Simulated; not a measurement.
**Sensitivity of the G0W0 gap of BiP (buckled honeycomb monolayer)**

Aim: change settings of a G0W0 run on BiP (buckled honeycomb monolayer) and see what moves.

Main program and level: unnamed code; G0W0 on PBEsol, plane waves, PAW; PAW set soft_1.

Report form: the programs' logs are mostly left out.

In doubt: GW ran without a cut-off Coulomb interaction for the vacuum (step 4), so the values of those runs are not to be relied on.

## 1. The structure

The cell holds 2 atoms: 1 P and 1 Bi. Cell: a = 3.817 Å, b = 3.817 Å, c = 26.200 Å, α = 90.0°, β = 90.0°, γ = 120.0°. Vacuum lies along c.

The structure was relaxed with PBEsol. The runs that relaxed it are not among those shown. Spin-orbit coupling is left out unless a step names it. The Coulomb interaction is cut off across the vacuum.

## 2. The base run: 3×3×1 mesh, 297 empty bands, screening to 54 eV, PAW set soft_1 files

G0W0 replaces the xc potential by the self-energy, built once from these orbitals. Only a window of levels is corrected, while the sums run over the empty bands that the input names. This step takes PAW set soft_1 files.

The input, input.yaml:

```yaml
crystal:
  lattice:
    - [3.8173747469, 0.0, 0.0]
    - [-1.9086873734, 3.3059435066, 0.0]
    - [0.0, 0.0, 26.2]
  atoms:
    - { symbol: P, position: [0.3333333333, 0.6666666667, 0.4718319318] }
    - { symbol: Bi, position: [0.6666666667, 0.3333333333, 0.5281680682] }
  periodic: [true, true, false]
kpoints:
  mp_grid: { grid: [3, 3, 1] }
hamiltonian:
  xc: pbesol
  pseudopotentials: { kind: paw, paw: { folder: soft_1 }, xc_functional: pbe }
scf:
  occupations: { method: fixed }
gw:
  n_empty_bands: 297
  ecut_chi: 54.0
  qp_bands: [v2, c2]
  qp_kpoints: band_edges
  screening: { model: contour_deformation }
```

The run is started by

```
$ dft run input.yaml --threads 4 --pin off --max-ram 17510MiB --backend cpu --events-out ev --progress --plain --runs-dir out
```

Run time: 25 s. Hardware: 4 threads of Arm Neoverse V1, shared host; peak memory 1.9 GiB; 95 s of CPU time.

This step gave:

| Property | Result |
| --- | --- |
| bands summed | 307 |
| plane waves in the screening matrix | 283 |
| q-points in the mesh | 9 |
| G0W0 gap on the mesh | 1.684 eV |
| k of the valence top | 0, 0, 0 |
| k of the conduction bottom | 0, 0.3333, 0 |
| starting gap on the mesh | 1.377 eV |
| Z at the valence top | 0.6849 |
| Z at the conduction bottom | 0.7037 |
| least direct G0W0 gap on the computed points | 1.891 eV |

The gap on the mesh goes from 1.38 eV to 1.68 eV, a correction of +0.31 eV. Between the two edge states, bare exchange in place of the xc potential would open the gap by 5.56 eV, and correlation takes back 5.25 eV.

## 3. Variant: taller cell

The cell differs from the one that the last finished run ended in (c 26.200 → 38.200 Å).

input.yaml, the sections that differ from step 2:

```yaml
crystal:
  lattice:
    - [3.8173747469, 0.0, 0.0]
    - [-1.9086873734, 3.3059435066, 0.0]
    - [0.0, 0.0, 38.2]
  atoms:
    - { symbol: P, position: [0.3333333333, 0.6666666667, 0.4806805396] }
    - { symbol: Bi, position: [0.6666666667, 0.3333333333, 0.5193194604] }
  periodic: [true, true, false]
gw:
  n_empty_bands: 434
  ecut_chi: 54.0
  qp_bands: [v2, c2]
  qp_kpoints: band_edges
  screening: { model: contour_deformation }
# kpoints, hamiltonian, scf: as in step 2
```

Wall time 66 s (4 threads); peak memory 3.5 GiB; 4.2 min of CPU time.

The G0W0 gap on the mesh is 1.683 eV.

Against the base:

| setting | base | variant |
| --- | --- | --- |
| empty bands | 297 | 434 |
| cell height (Å) | 26.2 | 38.2 |

| quantity | variant | base |
| --- | --- | --- |
| starting gap on the mesh | 1.377 | 1.377 |
| G0W0 gap on the mesh | 1.683 | 1.684 |
| least direct G0W0 gap on the computed points | 1.891 | 1.891 |
| Z at the valence top | 0.685 | 0.685 |
| Z at the conduction bottom | 0.704 | 0.704 |

## 4. Variant: repeated sheets, Coulomb interaction not cut

The cell differs from the one that the last finished run ended in (c 38.200 → 13.500 Å).

input.yaml, the sections that differ from step 3:

```yaml
crystal:
  lattice:
    - [3.8173747469, 0.0, 0.0]
    - [-1.9086873734, 3.3059435066, 0.0]
    - [0.0, 0.0, 13.5]
  atoms:
    - { symbol: P, position: [0.3333333333, 0.6666666667, 0.4453330825] }
    - { symbol: Bi, position: [0.6666666667, 0.3333333333, 0.5546669175] }
  periodic: [true, true, true]
gw:
  n_empty_bands: 153
  ecut_chi: 54.0
  qp_bands: [v2, c2]
  qp_kpoints: band_edges
  screening: { model: contour_deformation }
# kpoints, hamiltonian, scf: as in step 3
```

Run time: 4.8 s. Hardware: 4 threads; peak memory 0.71 GiB.

Against the base:

| setting | base | variant |
| --- | --- | --- |
| empty bands | 297 | 153 |
| cell height (Å) | 26.2 | 13.5 |
| Coulomb cut-off | across the vacuum | none |

| quantity | variant | base |
| --- | --- | --- |
| starting gap on the mesh | 1.382 | 1.377 |
| G0W0 gap on the mesh | 1.684 | 1.684 |
| least direct G0W0 gap on the computed points | 1.912 | 1.891 |
| Z at the valence top | 0.696 | 0.685 |
| Z at the conduction bottom | 0.715 | 0.704 |

## 5. Summary of results

```yaml
base: 1.68 eV, 25 s
taller_cell: 1.68 eV, 66 s
repeated_sheets_coulomb_interaction_not_cut: 1.68 eV, 4.8 s
```

What this shows: Taller cell: the gap moves by −0.0002 eV and the time by a factor of 2.6. The variant differs from the base in empty bands and cell height together, so the change can't be laid to one of them. Repeated sheets, Coulomb interaction not cut: the gap moves by −0.0002 eV and the time by a factor of 0.19; such settings are too crude to quote. The variant differs from the base in empty bands, cell height and Coulomb cut-off together, so the change can't be laid to one of them. All runs here use a coarse mesh and modest cutoffs; they test settings and are not final values. Mesh or cutoff lie under what a gap needs, so these runs test behaviour and cost; their gaps are not to be quoted. Where an edge is built on 6p states of lead, bismuth or thallium, scalar-relativistic gaps usually stand too wide, by a few tenths to over one eV. The mesh in the plane is coarse for a sheet; gap and any exciton binding can still move on denser ones. The many-body steps are scalar-relativistic: spin-orbit coupling is not in them.

[Paths, hosts, dates, memory and timing lines, banners, echoed tables and standing remarks are left out of the program output.]

[Logs are printed without paths, hosts, clocks, repeated set-up lines and the standing remarks that a program may print on its own settings, such as how far it seeks lower states.]

[Runs of the session that timed out or met a known fault of the program may be left out.]

[Cells called generated may have been cut or substituted from an entry of the Crystallography Open Database or the Materials Project.]

[Hosts, paths, dates, database ids (printed as entryN), source tags and the programs' standing remarks are cut or masked in the printed files.]
